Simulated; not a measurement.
# Charge state 0 of Ge_Ga in GaN (F-43m), part 2 of 2

Wanted: the geometry of Ge_Ga at charge 0 in GaN (F-43m), and the states that it brings. We take a cell of 54 host atoms with 1 Ga taken out and 1 Ge put in.

Plane-wave PAW DFT, r2SCAN; relaxation and single points of a defect supercell.

So far: Set-up; Geometry, r2SCAN.

### Step 2. Geometry, r2SCAN (continued)

Level of this step: plane-wave PAW DFT, r2SCAN; relaxation of all atoms of a defect supercell; PAW set soft_1.

The steps of the relaxation:

```
step  energy less that of the first step (eV)  largest force component (eV/Å)
   1                                   0.0000                          2.1549
   2                                  -1.1315                          1.2553
   3                                  -1.4697                          0.7618
   4                                  -1.5978                          0.0884
   5                                  -1.6005                          0.0082
   6                                  -1.6005                          0.0082
```

The atoms that moved most (Å, from the sites as typed, ahead of the random displacement, the mean shift of all atoms taken out):

```
atom      dx      dy      dz  length
 N30   0.031  -0.031   0.031   0.054
 N18  -0.031   0.031   0.031   0.054
 N34   0.031   0.031  -0.031   0.054
 N36  -0.030  -0.030  -0.030   0.051
Ga29  -0.009  -0.015  -0.009   0.020
Ga33  -0.009  -0.009  -0.015   0.020
Ga17  -0.015  -0.009  -0.009   0.020
Ga31   0.009   0.009  -0.014   0.019
```

The largest force component ends at 0.0082 eV/Å, within the tolerance of 0.02 eV/Å. The energy fell by 1.60 eV, counted from the randomly displaced start.

Neighbours of Ge35 at the end:

```
atom  distance (Å)
 N30         1.894
 N18         1.894
 N34         1.894
 N36         1.896
Ga47         3.193
Ga21         3.193
Ga13         3.193
Ga51         3.193
 Ga5         3.193
Ga25         3.193
Ga23         3.193
Ga31         3.193
Ga53         3.193
Ga29         3.194
Ga33         3.194
Ga17         3.194
```

### Step 3. Single point on the relaxed structure

This run also reports how far each state near the gap is spread, and the spin density at the nuclei.

Input file q0_M1.point/input.yaml:

```yaml
crystal:
  checkpoint: "../q0_M1.relax.run"
  host: checkpoint
basis:
  ecutwfc: 500
  xc_grid: 2
hamiltonian:
  xc: r2scan
  pseudopotentials: { kind: paw, paw: { folder: soft_1 } }
kpoints:
  mp_grid: { grid: [2, 2, 2], shift: [0.5, 0.5, 0.5] }
magnetization:
  spin_polarized: true
  initial_magnetization: 1
  spin_locking: { lock_magnetization: hard }
scf:
  occupations: { method: fixed }
  max_iter: 100
output:
  forces: true
  eigenvalues: true
  charged_corrections:
    epsilon: 6.0
    static_epsilon: 10.56
    defect_position: [0.333333, 0.666667, 0.666667]
  eigenstates: { localisation: true }
  populations: true
  efg: {}
checkpoint:
  read: "../q0_M1.relax.run"
  write: "../q0_M1.point.run"
  compress: false
  write_wavefunctions: false
  write_every: 100000
```

Launch:

```console
dft run input.yaml --threads 4 --pin off --max-ram 15073MiB --backend cpu --events-out ev --progress --plain --runs-dir out
```

Numbers of over 12 decimals in the logs are rounded to 6 here.

The log of the run:

```text
[...]
Warning: at least one further symmetry operation maps every atom of the structure, as the run holds it, onto an atom to within 2.05e-5 (fractional), and is not used: no operation is sought that the atoms, as the run holds them, miss by more than 2.00e-5, [...]
[...]
crystal.checkpoint: the structure is that of <dir>, a `relax` run, at its step 6: its result, under r2scan at a charge of 0 e; 54 atoms read, 0 with a starting moment; crystal.structure_sha256 for this input is
[...]
Crystal: 54 atoms, lattice volume = 614.353 Å³
Basis set: ecut = 500 eV, 15593 PW (Γ), exchange–correlation on 144×144×144 points (8 copies of the dense FFT grid, shifted against one another)
Bands: 298, of which v1, the nominal top of the filled ones, is band 244 counted from 1 (243 counted from 0)
Symmetry: 1 space group operations
[...]
k-points: 4 of 8 (time reversal used)
[...]
Stability of the state it starts from, as read at its close in the collinear treatment: not read, because the mixer in use, unlike msr1, does not test its closes by its own steps (another_mixer); its run was given moments
Starting moments: Σ|m| = 1 μB on 54 of 54 sites; this step starts from the density that it was given
[...]
SCF iter   1: F=—  HF=-113272.115677 eV  |F-HF|=—  |Δ(HF+E_count)|=         —  Δρ=1.06e-6 (↑1.06e-6 ↓1.06e-6)  dr2=2.70e-8  dr2_τ=1.19e-10  dr2_m=3.10e-12  M=1.000 μB ∫|m|=1.088 μB  β_m=1.20  ethr=1.75e-11  ⟨swp⟩=3.0  Hψ=5870  notcnv=0
[...]
SCF iter   2: F=-113272.115677 eV  HF=-113272.115677 eV  |F-HF|=5.44e-9  |Δ(HF+E_count)|=   4.99e-9  Δρ=8.09e-7 (↑8.08e-7 ↓8.09e-7)  dr2=1.68e-8  dr2_τ=7.08e-11  dr2_m=2.75e-13  M=1.000 μB ∫|m|=1.088 μB  ethr=5.54e-12  ⟨swp⟩=2.0  Hψ=4364  notcnv=0
SCF 1 converged in 2 iterations: F = -113272.115677 eV  dr2 = 1.68e-8
[...]
this state was not tested for a lower state beside it, because the mixer in use, unlike msr1, does not test its closes by its own steps (another_mixer; see scf.mixing.algorithm and scf.lower_state_search)
SCF converged after 2 iterations
Magnetization: 1.0000 μB (244.0000 up, 243.0000 down)
Absolute magnetization: 1.0422 μB (∫|ρ↑−ρ↓|, with the PAW one-centre terms)
[...]
Per-site moments (μB) at R_I (Å): [(0.0015136, 0.802226), (0.015645, 0.801450), (0.00156198, 0.802149), [... 51 left out ...]
Free energy (F): -113272.115677 eV
[...]
Internal energy: -113272.115677 eV  (E = F + TS)
E sigma→0 (E₀):  -113272.115677 eV
Fermi energy:    12.725264 (↑ 13.192365, ↓ 9.421841) eV
[...]
--- Forces (eV/Å), atoms counted from 1 ---
  atom   1  Ga    -0.00075407    -0.00068779     0.00001050
  atom   2  N      0.00019588    -0.00044842    -0.00053041
  [... 14 atoms left out ...]
  atom  17  Ga    -0.00072466     0.00251587     0.00196071
  atom  18  N      0.00723876    -0.00663312    -0.00626462
  [... 6 atoms left out ...]
  atom  25  Ga     0.00070325    -0.00150817     0.00086516
  [... 3 atoms left out ...]
  atom  29  Ga     0.00197541     0.00004751     0.00125132
  atom  30  N     -0.00605955     0.00820289    -0.00594732
  [... 2 atoms left out ...]
  atom  33  Ga     0.00196199     0.00208016    -0.00022969
  atom  34  N     -0.00521989    -0.00560474     0.00717233
  atom  35  Ge     0.00146339     0.00113935     0.00160539
  atom  36  N      0.00212074     0.00315681     0.00305956
  [... 10 atoms left out ...]
  atom  47  Ga     0.00004400    -0.00032108     0.00096925
  [... 7 atoms left out ...]
  max |Σ_I F_I| component: 3.50e-3 eV/Å
--- PAW observables at the nuclei: V_zz in 10²¹ V/m², potentials from the cell's mean, atoms counted from 1 ---
  [... 32 lines on atoms farther from the defect left out ...]
  atom  17  Ga V_zz =    +2.880465   η = 0.2390   by run symmetry: allowed
            electrostatic potential = -4135.204080 V   contact ρ = 191346.474672 e/Å³   contact ρ_s (e/Å³): all electrons +1.081485, valence +1.065658
  atom  18  N  V_zz =    +2.450921   η = 0.0398   by run symmetry: allowed
[...]
atom  25  Ga V_zz =    +2.817518   η = 0.2421   by run symmetry: allowed
[...]
atom  29  Ga V_zz =    +2.879354   η = 0.2412   by run symmetry: allowed
[...]
atom  30  N  V_zz =    +2.450686   η = 0.0403   by run symmetry: allowed
[...]
atom  33  Ga V_zz =    +2.879843   η = 0.2402   by run symmetry: allowed
[...]
atom  34  N  V_zz =    +2.450759   η = 0.0403   by run symmetry: allowed
[...]
atom  35  Ge V_zz =    +0.123869   η = 0.0202   by run symmetry: allowed
[...]
atom  36  N  V_zz =    +2.608781   η = 0.0004   by run symmetry: allowed
[...]
atom  47  Ga V_zz =    +2.812106   η = 0.2436   by run symmetry: allowed
[...]
--- Band table (eV; the first three rows and the last of 8) ---
[...]
[... further k-points left out ...]
--- Löwdin populations: 54 sites ---
  site symbol       q [e]    m [muB]
     0     Ga     12.1721     0.0093
     1      N      5.8089     0.0181
  [... 14 atoms left out ...]
    16     Ga     12.1796     0.0168
    17      N      5.7813     0.0356
  [... 6 atoms left out ...]
    24     Ga     12.1788     0.0153
  [... 3 atoms left out ...]
    28     Ga     12.1796     0.0168
    29      N      5.7813     0.0356
  [... 2 atoms left out ...]
    32     Ga     12.1796     0.0168
    33      N      5.7813     0.0356
    34     Ge     12.8611     0.0318
    35      N      5.7814     0.0370
  [... 10 atoms left out ...]
    46     Ga     12.1788     0.0153
  [... 7 atoms left out ...]
  spilling = 0.001737 (of n_electrons = 487.000000)
```

It took 1.9 min on 4 threads of Arm Neoverse V1, shared host; peak memory 4.8 GiB.

States next to the filling edge at the first k-point, on the run's own zero (eigenstates.tsv). The participation number counts the atoms that a state is spread over, of 54; bands count from 0.

```
spin  band  energy (eV)  occupation  participation  largest share on  share
down   237        8.710        1.00           29.8               N38   0.07
down   238        8.733        1.00           31.1                N6   0.05
down   239        8.956        1.00           35.6               N20   0.04
down   240        8.956        1.00           35.6               N42   0.04
down   241        9.422        1.00           33.3                N2   0.05
down   242        9.422        1.00           33.3               N40   0.05
down   243       12.258        0.00           52.0              Ge35   0.03
down   244       13.922        0.00           38.6              Ge35   0.08
down   245       14.040        0.00           46.9              Ge35   0.05
down   246       14.040        0.00           46.9              Ge35   0.05
down   247       14.081        0.00           48.9              Ge35   0.04
  up   238        8.696        1.00           30.9                N6   0.05
  up   239        8.917        1.00           35.5               N20   0.04
  up   240        8.917        1.00           35.5               N38   0.04
  up   241        9.382        1.00           33.0                N2   0.05
  up   242        9.382        1.00           33.0               N40   0.05
  up   243       12.179        1.00           51.5              Ge35   0.03
  up   244       13.844        0.00           37.2              Ge35   0.08
  up   245       13.972        0.00           46.1              Ge35   0.05
  up   246       13.972        0.00           46.1              Ge35   0.05
  up   247       14.018        0.00           47.5              Ge35   0.04
  up   248       14.335        0.00           36.6              Ge35   0.09
```

Valence electrons by atom (Löwdin), nearest atoms first, with the excess over far atoms of the same element, which can also hold differences between inequivalent host sites (the log counts sites from 0):

```
atom  distance from the centre (Å)  electrons  excess
Ge35                          0.00     12.861       -
 N30                          1.89      5.781  -0.026
 N34                          1.89      5.781  -0.026
 N18                          1.89      5.781  -0.026
 N36                          1.90      5.781  -0.026
Ga29                          3.19     12.180   0.006
Ga47                          3.19     12.179   0.005
Ga33                          3.19     12.180   0.006
```

The atoms' spheres hold 0.61 of the 1 μB, none over 0.04 μB.

Contact couplings A = (2/3) μ0 ge μB gN μN ρs / (2S h), for each element's most abundant magnetic isotope:

```
atom  isotope  distance from the centre (Å)  contact spin density (e/Å³)  A (MHz)
Ga31     69Ga                          3.20                         1.09    173.9
Ga53     69Ga                          3.20                         1.09    173.9
Ga23     69Ga                          3.20                         1.09    173.9
Ga33     69Ga                          3.19                         1.08    172.4
Ga29     69Ga                          3.19                         1.08    172.4
Ga17     69Ga                          3.19                         1.08    172.4
Ga25     69Ga                          3.19                        0.980    156.2
Ga51     69Ga                          3.19                        0.980    156.2
Ga47     69Ga                          3.19                        0.980    156.2
Ga21     69Ga                          3.19                        0.980    156.2
```

### Step 4. Outcome

| Property | Result |
| --- | --- |
| charge | 0 |
| total moment | 1.00 μB, locked in the input |
| energy gained in the first finished relaxation of this state as set up | 1.60 eV, from the randomly displaced start |
| largest displacement from the ideal sites | 0.05 Å |
| neighbours of Ge35 | N 1.89, N 1.89, N 1.89, N 1.90, Ga 3.19, Ga 3.19, Ga 3.19, Ga 3.19, Ga 3.19, Ga 3.19, Ga 3.19, Ga 3.19, Ga 3.19, Ga 3.19 Å |
| move of Ge35 off its site | 0.00 Å |
| states at the filling edge | highest filled above lowest empty |

In words: At charge 0 the cell relaxes by 1.60 eV from its start (a figure that depends in part on that start) in its first finished relaxation; after the last one (r2SCAN) atoms stand up to 0.05 Å from the ideal sites. The energy fell by 1.601 eV from the randomly displaced start; against the sites as typed, N30 ends farthest off, by 0.05 Å, once the mean shift is taken out. Under r2SCAN at a 2×2×2 shifted mesh, the highest filled level lies above the lowest empty one, over k-points or spin channels, which fixed occupations don't describe. Under r2SCAN the spin or a carrier reads as spread out; as far as it is, those hyperfine couplings shrink as the cell grows and aren't those of a centre alone. What this leaves open: r2SCAN makes the gap too small and tends to spread out bound carriers.

[Logs are printed without paths, hosts, clocks, repeated set-up lines and the standing remarks that a program may print on its own settings, such as how far it seeks lower states.]

[Hosts, paths, dates, database ids (printed as entryN), source tags and the programs' standing remarks are cut or masked in the printed files.]

[A defect's name tells the site on which it was built; relaxed atoms can leave that site.]

[For some hosts the program warned that the k-mesh of the response run may be too coarse for force constants and the static dielectric constant; such warnings are not shown here.]
